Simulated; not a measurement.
# Simulated STM of Ni(110)-(2x1)-O, longbridge site

Wanted: filled- and empty-state images of Ni(110)-(2x1)-O, longbridge site.

Calculated with an electronic-structure code; plane-wave DFT, LDA, built-in PAW, in the first sound run; inputs show where later runs differ.

This is a report of a sequence of runs, with most program output left out.

## Step 1: The structure

The cell holds 11 atoms: 10 Ni and 1 O. Cell: a = 3.520 Å, b = 4.978 Å, c = 22.788 Å, α = 90.0°, β = 90.0°, γ = 90.0°. Vacuum lies along c.

## Step 2: Relaxing the slab

The structure is relaxed first, because levels and dipoles at a surface follow the positions of the outer atoms.

File input.yaml:

```yaml
crystal:
  lattice:
    - [3.52, 0.0, 0.0]
    - [0.0, 4.9780317396, 0.0]
    - [0.0, 0.0, 22.7884637231]
  atoms:
    - { symbol: Ni, position: [0.0, 0.0, 0.3729957448], spin: 0.7 }
    - { symbol: Ni, position: [0.0, 0.5, 0.3729957448], spin: 0.7 }
    - { symbol: Ni, position: [0.5, 0.25, 0.4276070583], spin: 0.7 }
    - { symbol: Ni, position: [0.5, 0.75, 0.4276070583], spin: 0.7 }
    - { symbol: Ni, position: [0.0, 0.0, 0.4822183717], spin: 0.7 }
    - { symbol: Ni, position: [0.0, 0.5, 0.4822183717], spin: 0.7 }
    - { symbol: Ni, position: [0.5, 0.25, 0.5368296851], spin: 0.7 }
    - { symbol: Ni, position: [0.5, 0.75, 0.5368296851], spin: 0.7 }
    - { symbol: Ni, position: [0.0, 0.0, 0.5914409985], spin: 0.7 }
    - { symbol: Ni, position: [0.0, 0.5, 0.5914409985], spin: 0.7 }
    - { symbol: O, position: [0.5, 0.0, 0.6270042552] }
magnetization:
  spin_polarized: true
kpoints:
  mp_grid: { grid: [8, 6, 1] }
hamiltonian:
  xc: lda
scf:
  occupations: { method: fermi_dirac, width: 0.1 }
  convergence: { dr2_threshold: 1.0e-08 }
efield:
  axis: 3
  dipole_correction: true
  ramp_position: 0.97
  ramp_width: 0.06
relax:
  f_tol: 0.015
  max_steps: 90
  constraints: [{ sites: [0, 1, 2, 3] }]
output:
  write_potential: true
  write_density: true
  volumetric_format: npy
```

Started as:

```sh
dft run input.yaml --threads 8 --pin off --max-ram 12288MiB --backend cpu --events-out ev --progress --plain --runs-dir out
```

Elapsed: 8.7 min, on 8 threads of Arm Neoverse N1, shared host; peak memory 2.8 GiB; 67 min of CPU time.

The steps of the relaxation:

| step | energy less that of the first step (eV) | largest force component (eV/Å) |
| --- | --- | --- |
| 1 | 0.0000 | 2.4061 |
| 2 | -0.4770 | 2.1088 |
| 3 | -0.9286 | 1.4726 |
| 4 | -1.1609 | 0.5919 |
| 5 | -1.2201 | 0.2481 |
| 6 | -1.2375 | 0.0445 |
| 7 | -1.2379 | 0.0100 |

The run keeps the 4 symmetry operations that it works with, so distortions that break them were not tested.

The atoms that moved most (Å):

| atom | dx | dy | dz | length |
| --- | --- | --- | --- | --- |
| O11 | 0.000 | 0.000 | -0.762 | 0.762 |
| Ni10 | 0.000 | 0.000 | -0.341 | 0.341 |
| Ni6 | 0.000 | 0.000 | -0.147 | 0.147 |
| Ni5 | 0.000 | 0.000 | -0.144 | 0.144 |
| Ni8 | 0.000 | -0.024 | -0.105 | 0.108 |
| Ni7 | 0.000 | 0.024 | -0.105 | 0.108 |
| Ni9 | 0.000 | 0.000 | -0.097 | 0.097 |

Numbers from this step:

| Property | Result |
| --- | --- |
| energy at zero smearing | -58282.0721 eV |
| total moment | 6.034 μB |
| work function, upper face | 4.845 eV |
| work function, lower face | 4.792 eV |
| dipole along the normal | -0.005160 e·Å |
| step between the vacuum levels | 0.05329 eV |

Site moment by atom:

| atom | site moment (μB) |
| --- | --- |
| Ni1 | 0.733 |
| Ni2 | 0.772 |
| Ni3 | 0.642 |
| Ni4 | 0.642 |
| Ni5 | 0.683 |
| Ni6 | 0.681 |
| Ni7 | 0.491 |
| Ni8 | 0.491 |
| Ni9 | 0.253 |
| Ni10 | 0.694 |
| O11 | 0.082 |

The relaxation took 7 steps and lowered the energy by 1.2 eV; the largest force on the free atoms ends at 0.0100 eV/Å.

The work function of the upper face is 4.85 eV.

## Step 3: Images and spectra

This step: plane-wave DFT, LDA, built-in PAW; Tersoff-Hamann images.

In the Tersoff-Hamann model the current follows the density of the states between the Fermi level and the bias, at the tip's place. That density is a faint tail, so the mesh is dense, empty bands are added and converged tightly, and narrow windows give the spectrum.

File input.yaml:

```yaml
crystal:
  lattice:
    - [3.52, 0.0, 0.0]
    - [0.0, 4.9780317396, 0.0]
    - [0.0, 0.0, 22.7884637231]
  atoms:
    - { symbol: Ni, position: [0.0, 0.0, 0.3729957448], spin: 0.7 }
    - { symbol: Ni, position: [0.0, 0.5, 0.3729957448], spin: 0.7 }
    - { symbol: Ni, position: [0.5, 0.25, 0.4276070583], spin: 0.7 }
    - { symbol: Ni, position: [0.5, 0.75, 0.4276070583], spin: 0.7 }
    - { symbol: Ni, position: [0.0, 0.0, 0.4758974584], spin: 0.7 }
    - { symbol: Ni, position: [0.0, 0.5, 0.4757773321], spin: 0.7 }
    - { symbol: Ni, position: [0.5, 0.2547966869, 0.5322194727], spin: 0.7 }
    - { symbol: Ni, position: [0.5, 0.7452033131, 0.5322194727], spin: 0.7 }
    - { symbol: Ni, position: [0.0, 0.0, 0.5872047387], spin: 0.7 }
    - { symbol: Ni, position: [0.0, 0.5, 0.5764839011], spin: 0.7 }
    - { symbol: O, position: [0.5, 0.0, 0.5935616675] }
magnetization:
  spin_polarized: true
kpoints:
  mp_grid: { grid: [18, 12, 1] }
hamiltonian:
  xc: lda
scf:
  occupations: { method: fermi_dirac, width: 0.05 }
  convergence: { dr2_threshold: 1.0e-09 }
  n_extra_bands: 23
efield:
  axis: 3
  dipole_correction: true
  ramp_position: 0.97
  ramp_width: 0.06
output:
  band_densities:
    - { e_range: [-0.05, 0] }
    - { e_range: [-0.4, 0] }
    - { e_range: [-1.2, 0] }
    - { e_range: [0, 0.05] }
    - { e_range: [0, 0.4] }
    - { e_range: [0, 1.2] }
    - { e_range: [-2.0, -1.8] }
    - { e_range: [-1.8, -1.6] }
    - { e_range: [-1.6, -1.4] }
    - { e_range: [-1.4, -1.2] }
    - { e_range: [-1.2, -1.0] }
    - { e_range: [-1.0, -0.8] }
    - { e_range: [-0.8, -0.6] }
    - { e_range: [-0.6, -0.4] }
    - { e_range: [-0.4, -0.2] }
    - { e_range: [-0.2, 0.0] }
    - { e_range: [0.0, 0.2] }
    - { e_range: [0.2, 0.4] }
    - { e_range: [0.4, 0.6] }
    - { e_range: [0.6, 0.8] }
    - { e_range: [0.8, 1.0] }
    - { e_range: [1.0, 1.2] }
    - { e_range: [1.2, 1.4] }
    - { e_range: [1.4, 1.6] }
    - { e_range: [1.6, 1.8] }
    - { e_range: [1.8, 2.0] }
  band_residual_tolerance: 0.0001
  dos: { projected: true, e_range: [-5, 4] }
  write_potential: true
  write_density: true
  volumetric_format: npy
```

It took 8.1 min on 8 threads; peak memory 6.7 GiB; 62 min of CPU time.

This step gave:

```yaml
energy_at_zero_smearing: -58282.0854 eV
total_moment: 6.253 μB
work_function_upper_face: 4.850 eV
work_function_lower_face: 4.781 eV
dipole_along_the_normal: -0.006694 e·Å
decay_constant_at_minus_0p05_v: 1.307 Å⁻¹
decay_constant_at_minus_0p4_v: 1.304 Å⁻¹
decay_constant_at_minus_1p2_v: 1.335 Å⁻¹
decay_constant_at_plus_0p05_v: 1.254 Å⁻¹
decay_constant_at_plus_0p4_v: 1.166 Å⁻¹
decay_constant_at_plus_1p2_v: 1.108 Å⁻¹
step_between_the_vacuum_levels: 0.06913 eV
```

Tip height over the top atom over a1 and a2. Constant current at the density 1.291e-04 e/Å^3, sample bias +1.2 V.

Ten even steps from '_' (2.67 Å) to '@' (3.18 Å):
```
********++++==--::..__________..::--==++++******
####****++++==--::....______....::--==++++****##
######****++====--::::......::::--====++****####
########****++++==----::::::----==++++****######
%%%%%%######**++++==============++++**######%%%%
@@%%%%%%%%####****++++++++++++++****####%%%%%%%%
@@@@@@@@%%%%%%####**************####%%%%%%@@@@@@
@@@@@@@@@@%%%%%%######******######%%%%%%@@@@@@@@
@@@@@@@@@@@@%%%%##################%%%%@@@@@@@@@@
@@@@@@@@@@%%%%%%######******######%%%%%%@@@@@@@@
@@@@@@@@%%%%%%####**************####%%%%%%@@@@@@
@@%%%%%%%%####****++++++++++++++****####%%%%%%%%
%%%%%%######**++++==============++++**######%%%%
########****++++==----::::::----==++++****######
######****++====--::::......::::--====++****####
####****++++==--::....______....::--==++++****##
********++++==--::..__________..::--==++++******
********++====--::..__________..::--====++******
```
Columns: a1 from 0 to 0.958; rows upwards: a2 from 0 to 0.944.

Tip height over the top atom over a1 and a2. Constant current at the density 2.666e-08 e/Å^3, sample bias -0.05 V, tip polarisation 0.4 along the up spin.

Values in Å, 12 rows by 16 columns, each cell a mean:
```
4.61 4.61 4.60 4.60 4.60 4.60 4.60 4.60 4.60 4.60 4.60 4.60 4.60 4.60 4.61 4.61
4.57 4.57 4.57 4.57 4.57 4.57 4.57 4.57 4.57 4.57 4.57 4.57 4.57 4.57 4.57 4.57
4.49 4.49 4.50 4.50 4.50 4.50 4.51 4.51 4.51 4.51 4.51 4.50 4.50 4.50 4.50 4.49
4.42 4.42 4.43 4.43 4.44 4.44 4.45 4.45 4.45 4.45 4.45 4.44 4.43 4.43 4.42 4.42
4.34 4.34 4.35 4.36 4.37 4.38 4.39 4.39 4.39 4.39 4.38 4.38 4.37 4.36 4.35 4.34
4.31 4.31 4.32 4.33 4.34 4.35 4.36 4.37 4.37 4.37 4.36 4.35 4.34 4.33 4.32 4.31
4.33 4.33 4.34 4.35 4.36 4.37 4.38 4.38 4.38 4.38 4.38 4.37 4.36 4.35 4.34 4.33
4.39 4.39 4.39 4.40 4.41 4.41 4.42 4.42 4.42 4.42 4.42 4.41 4.40 4.40 4.39 4.39
4.48 4.48 4.48 4.48 4.49 4.49 4.49 4.49 4.49 4.49 4.49 4.49 4.48 4.48 4.48 4.48
4.54 4.54 4.54 4.54 4.54 4.55 4.55 4.55 4.55 4.55 4.55 4.55 4.54 4.54 4.54 4.54
4.60 4.60 4.60 4.60 4.60 4.60 4.60 4.60 4.60 4.60 4.60 4.60 4.60 4.60 4.60 4.60
4.62 4.62 4.62 4.62 4.61 4.61 4.61 4.61 4.61 4.61 4.61 4.61 4.61 4.62 4.62 4.62
```
Columns: a1 from 0 to 0.958; rows upwards: a2 from 0 to 0.944.

Tip height over the top atom over a1 and a2. Constant current at the density 2.120e-05 e/Å^3, sample bias -0.4 V.

Values in Å, 12 rows by 16 columns, each cell a mean:
```
3.17 3.16 3.13 3.09 3.03 2.98 2.92 2.89 2.88 2.89 2.94 2.99 3.06 3.10 3.15 3.17
3.14 3.13 3.10 3.06 3.00 2.95 2.89 2.86 2.85 2.87 2.92 2.96 3.03 3.07 3.11 3.13
3.08 3.07 3.04 3.01 2.96 2.92 2.87 2.85 2.84 2.85 2.89 2.93 2.98 3.02 3.06 3.07
3.04 3.04 3.02 2.99 2.95 2.92 2.88 2.86 2.85 2.86 2.89 2.93 2.97 3.00 3.03 3.04
3.03 3.02 3.01 2.99 2.96 2.93 2.91 2.89 2.89 2.89 2.92 2.94 2.97 2.99 3.02 3.03
3.03 3.03 3.01 2.99 2.97 2.95 2.92 2.91 2.90 2.91 2.93 2.95 2.98 3.00 3.02 3.03
3.03 3.02 3.01 2.99 2.96 2.94 2.91 2.90 2.89 2.90 2.92 2.94 2.97 3.00 3.02 3.03
3.04 3.03 3.01 2.99 2.95 2.92 2.89 2.87 2.87 2.87 2.90 2.93 2.97 2.99 3.02 3.03
3.07 3.06 3.03 3.00 2.96 2.92 2.87 2.85 2.84 2.85 2.89 2.93 2.98 3.01 3.05 3.06
3.11 3.10 3.07 3.04 2.98 2.94 2.88 2.85 2.85 2.86 2.90 2.95 3.01 3.05 3.09 3.11
3.16 3.15 3.12 3.09 3.03 2.97 2.91 2.88 2.87 2.89 2.94 2.99 3.05 3.10 3.14 3.16
3.18 3.17 3.14 3.10 3.04 2.99 2.93 2.90 2.89 2.90 2.95 3.00 3.07 3.11 3.16 3.18
```
Columns: a1 from 0 to 0.958; rows upwards: a2 from 0 to 0.944.

Tip height over the top atom over a1 and a2. Constant current at the density 1.496e-06 e/Å^3, sample bias -1.2 V.

Values in Å, 12 rows by 16 columns, each cell a mean:
```
4.61 4.61 4.59 4.57 4.53 4.50 4.47 4.45 4.45 4.45 4.48 4.51 4.55 4.57 4.60 4.61
4.59 4.59 4.57 4.55 4.52 4.49 4.46 4.44 4.44 4.44 4.47 4.50 4.53 4.56 4.58 4.59
4.56 4.56 4.54 4.52 4.49 4.47 4.44 4.42 4.42 4.43 4.45 4.47 4.50 4.53 4.55 4.56
4.53 4.53 4.52 4.50 4.47 4.45 4.43 4.41 4.41 4.42 4.44 4.46 4.48 4.50 4.52 4.53
4.51 4.50 4.49 4.48 4.46 4.44 4.42 4.41 4.40 4.41 4.43 4.44 4.46 4.48 4.50 4.50
4.50 4.49 4.48 4.47 4.45 4.43 4.42 4.41 4.40 4.41 4.42 4.44 4.46 4.47 4.49 4.50
4.50 4.50 4.49 4.47 4.45 4.44 4.42 4.41 4.40 4.41 4.42 4.44 4.46 4.48 4.49 4.50
4.52 4.52 4.50 4.49 4.46 4.44 4.42 4.41 4.41 4.41 4.43 4.45 4.47 4.49 4.51 4.52
4.55 4.55 4.53 4.52 4.49 4.46 4.44 4.42 4.42 4.42 4.45 4.47 4.50 4.52 4.54 4.55
4.58 4.58 4.56 4.54 4.51 4.48 4.45 4.43 4.43 4.44 4.46 4.49 4.52 4.55 4.57 4.58
4.61 4.60 4.58 4.56 4.53 4.50 4.47 4.45 4.44 4.45 4.48 4.51 4.54 4.57 4.59 4.60
4.62 4.61 4.59 4.57 4.54 4.51 4.47 4.46 4.45 4.46 4.49 4.52 4.55 4.58 4.60 4.61
```
Columns: a1 from 0 to 0.958; rows upwards: a2 from 0 to 0.944.

Density over a1 and a2. Constant height 4.5 Å over the top atom, sample bias -0.4 V, tip polarisation 0.4 along the up spin.

Values in units of 1e-7 e/Å³, 12 rows by 16 columns, each cell a mean:
```
4.9 4.9 4.7 4.4 4.1 3.8 3.6 3.4 3.4 3.5 3.7 3.9 4.2 4.5 4.8 4.9
4.8 4.7 4.6 4.3 4.0 3.8 3.6 3.4 3.4 3.5 3.6 3.9 4.2 4.4 4.6 4.8
4.6 4.6 4.4 4.2 4.0 3.8 3.6 3.5 3.4 3.5 3.6 3.8 4.1 4.3 4.5 4.6
4.5 4.5 4.3 4.2 4.0 3.8 3.6 3.5 3.5 3.5 3.7 3.8 4.0 4.2 4.4 4.5
4.4 4.4 4.3 4.2 4.0 3.8 3.7 3.6 3.6 3.6 3.7 3.9 4.1 4.2 4.3 4.4
4.4 4.4 4.3 4.2 4.0 3.9 3.7 3.6 3.6 3.7 3.8 3.9 4.1 4.2 4.3 4.4
4.4 4.4 4.3 4.2 4.0 3.8 3.7 3.6 3.6 3.6 3.7 3.9 4.1 4.2 4.3 4.4
4.5 4.4 4.3 4.2 4.0 3.8 3.6 3.6 3.5 3.6 3.7 3.8 4.0 4.2 4.4 4.5
4.6 4.5 4.4 4.2 4.0 3.8 3.6 3.5 3.4 3.5 3.6 3.8 4.1 4.3 4.5 4.6
4.7 4.7 4.5 4.3 4.0 3.8 3.6 3.4 3.4 3.5 3.6 3.8 4.1 4.3 4.6 4.7
4.9 4.8 4.6 4.4 4.1 3.8 3.6 3.4 3.4 3.5 3.7 3.9 4.2 4.5 4.7 4.9
5.0 4.9 4.7 4.5 4.1 3.8 3.6 3.4 3.4 3.5 3.7 3.9 4.2 4.5 4.8 4.9
```
Columns: a1 from 0 to 0.958; rows upwards: a2 from 0 to 0.944.

Table of local density of states 4 A over the top atom by energy, zero at the Fermi level; values in e/(Å³ eV):

| energy (eV) | mean over the cell | over O (atom 11) | over Ni (atom 9) |
| --- | --- | --- | --- |
| -1.90 | 8.6e-7 | 1.2e-6 | 1.7e-6 |
| -1.70 | 4.9e-6 | 4.7e-6 | 6.1e-6 |
| -1.50 | 4.1e-6 | 4.1e-6 | 5.9e-6 |
| -1.30 | 4.5e-6 | 3.4e-6 | 4.9e-6 |
| -1.10 | 7.3e-6 | 7.0e-6 | 1.1e-5 |
| -0.90 | 4.1e-6 | 3.5e-6 | 6.4e-6 |
| -0.70 | 3.7e-6 | 3.1e-6 | 7.3e-6 |
| -0.50 | 5.6e-6 | 3.8e-6 | 7.6e-6 |
| -0.30 | 5.1e-6 | 3.5e-6 | 6.6e-6 |
| -0.10 | 2.6e-6 | 2.7e-6 | 4.2e-6 |
| -0.03 | 2.7e-6 | 3.5e-6 | 4.5e-6 |
| 0.03 | 2.5e-6 | 2.5e-6 | 3.7e-6 |
| 0.10 | 4.7e-6 | 3.6e-6 | 6.5e-6 |
| 0.30 | 1.3e-5 | 8.7e-6 | 1.2e-5 |
| 0.50 | 5.1e-6 | 3.2e-6 | 5.4e-6 |
| 0.70 | 1.4e-5 | 1.1e-5 | 1.4e-5 |
| 0.90 | 1.4e-5 | 9.2e-6 | 1.3e-5 |
| 1.10 | 1.9e-5 | 1.1e-5 | 1.5e-5 |
| 1.30 | 3.2e-5 | 2.1e-5 | 2.5e-5 |
| 1.50 | 2.9e-5 | 1.9e-5 | 2.4e-5 |
| 1.70 | 4.9e-5 | 3.8e-5 | 4.5e-5 |
| 1.90 | 1.2e-4 | 1.0e-4 | 1.2e-4 |

The spin polarisation of the vacuum states at 4 A by energy, zero at the Fermi level:

| energy (eV) | mean over the cell | over O (atom 11) | over Ni (atom 9) |
| --- | --- | --- | --- |
| -1.90 | -0.344 | -0.357 | -0.451 |
| -1.70 | 0.550 | 0.516 | 0.504 |
| -1.50 | 0.447 | 0.319 | 0.387 |
| -1.30 | -0.196 | -0.0254 | 0.0956 |
| -1.10 | -0.551 | -0.668 | -0.535 |
| -0.90 | 0.0754 | -0.0103 | -0.0483 |
| -0.70 | 0.0850 | 0.135 | 0.203 |
| -0.50 | -0.0364 | 0.0622 | -0.123 |
| -0.30 | 0.00545 | 0.0793 | -0.0776 |
| -0.10 | -0.377 | -0.378 | -0.506 |
| -0.03 | -0.651 | -0.539 | -0.897 |
| 0.03 | -0.618 | -0.696 | -0.739 |
| 0.10 | -0.727 | -0.801 | -0.705 |
| 0.30 | 0.185 | 0.360 | 0.261 |
| 0.50 | 0.375 | 0.460 | 0.186 |
| 0.70 | -0.509 | -0.583 | -0.501 |
| 0.90 | -0.0978 | -0.250 | -0.0632 |
| 1.10 | 0.602 | 0.592 | 0.460 |
| 1.30 | -0.213 | -0.102 | -0.136 |
| 1.50 | -0.0629 | -0.0253 | -0.0330 |
| 1.70 | 0.215 | 0.302 | 0.247 |
| 1.90 | 0.197 | 0.177 | 0.204 |

States from -0.05 to 0 eV. Planar mean of the window's density against height over the top atom:

| height over the top atom (Å) | planar mean of the window's density (e/Å³) |
| --- | --- |
| 1.50 | 8.6e-5 |
| 1.75 | 4.6e-5 |
| 2.00 | 2.4e-5 |
| 2.25 | 1.3e-5 |
| 2.50 | 6.7e-6 |
| 2.75 | 3.5e-6 |
| 3.00 | 1.8e-6 |
| 3.25 | 9.6e-7 |
| 3.50 | 5.0e-7 |
| 3.75 | 2.6e-7 |
| 4.00 | 1.3e-7 |
| 4.25 | 7.0e-8 |
| 4.50 | 3.6e-8 |
| 4.75 | 1.9e-8 |
| 5.00 | 9.9e-9 |
| 5.25 | 5.2e-9 |
| 5.50 | 2.7e-9 |
| 5.75 | 1.4e-9 |
| 6.00 | 7.5e-10 |
| 6.25 | 4.0e-10 |
| 6.50 | 2.1e-10 |
| 6.75 | 1.1e-10 |
| 7.00 | 6.1e-11 |
| 7.25 | 3.4e-11 |

Projected DOS per atom over height of the atomic layer and energy from the Fermi level. Layers: Ni2 Ni2 Ni2 Ni2 Ni2O from below.

Ten even steps from '_' (0.10 states/eV) to '@' (4.11 states/eV), each cell a mean:
```
__________
__________
__________
__________
__________
__________
__________
__________
..__......
======--::
**====++++
@@##**++++
%%==++==++
%%++++====
++++====--
++**++**--
--==--==::
::==--==..
..--==--..
..::==::__
__..::..__
__....____
```
Columns: height of the atomic layer (Å) from 8.5 to 13.3 (not evenly spaced); rows upwards: energy from the Fermi level (eV) from -4.97 to 3.92.

Site moment by atom:

| atom | site moment (μB) |
| --- | --- |
| Ni1 | 0.739 |
| Ni2 | 0.783 |
| Ni3 | 0.663 |
| Ni4 | 0.663 |
| Ni5 | 0.709 |
| Ni6 | 0.704 |
| Ni7 | 0.518 |
| Ni8 | 0.518 |
| Ni9 | 0.290 |
| Ni10 | 0.705 |
| O11 | 0.099 |

Spin density in the cb plane at fractional x = 0.500, with atoms of Ni and O within 0.2 Å of it.

Ten even steps from '0' (0.0 e/Å³) to '9' (1.9 e/Å³), each cell a mean:
```
00000000000000000000001000000000000000000000
00000000000010000000000000000000000000000000
00000000000571000154000000000000000000000000
00000000000471000164000000000000000000000000
00000000000010000010000000000000000000000000
00000000000000000000000000000000000000000000
00000000000000000000000000000000000000000000
00000000000000000000000000000000000000000000
00000000000231000132000000000000000000000000
00000000000692000285000000000000000000000000
00000000000230000021000000000000000000000000
00000000000000000000000000000000000000000000
00000000000000000000001000000000000000000000
```
Columns run along c (16.0 Å, from fractional 0.24 to 0.94 of the cell), rows up along b (5.0 Å). Atoms in or near the plane, at fractional coordinates: Ni at (0.43, 0.25), Ni at (0.43, 0.75), Ni at (0.53, 0.25), Ni at (0.53, 0.75), O at (0.59, 0.00).

Band density in the cb plane at fractional x = 0.500, with atoms of Ni and O within 0.2 Å of it.

Ten steps, logarithmic in the rise over the least value, from '0' (0.00 Å⁻³) to '9' (0.19 Å⁻³), each cell a mean:
```
00000000000111000011145420000000000000000000
00000000012554100355112210000000000000000000
00000000014896201698400000000000000000000000
00000000014896202698410000000000000000000000
00000000002553101465200000000000000000000000
00000000001111000121000000000000000000000000
00000000000100000110000000000000000000000000
00000000001332001343100000000000000000000000
00000000014785201587310000000000000000000000
00000000014997202699410000000000000000000000
00000000013785201477301100000000000000000000
00000000001232100133124320000000000000000000
00000000000000000000155531000000000000000000
```
Columns run along c (16.0 Å, from fractional 0.24 to 0.94 of the cell), rows up along b (5.0 Å). Atoms in or near the plane, at fractional coordinates: Ni at (0.43, 0.25), Ni at (0.43, 0.75), Ni at (0.53, 0.25), Ni at (0.53, 0.75), O at (0.59, 0.00).

[end of part 1 of 3]

[Logs are printed without paths, hosts, clocks, repeated set-up lines and the standing remarks that a program may print on its own settings, such as how far it seeks lower states.]

[Hosts, paths, dates, database ids (printed as entryN), source tags and the programs' standing remarks are cut or masked in the printed files.]
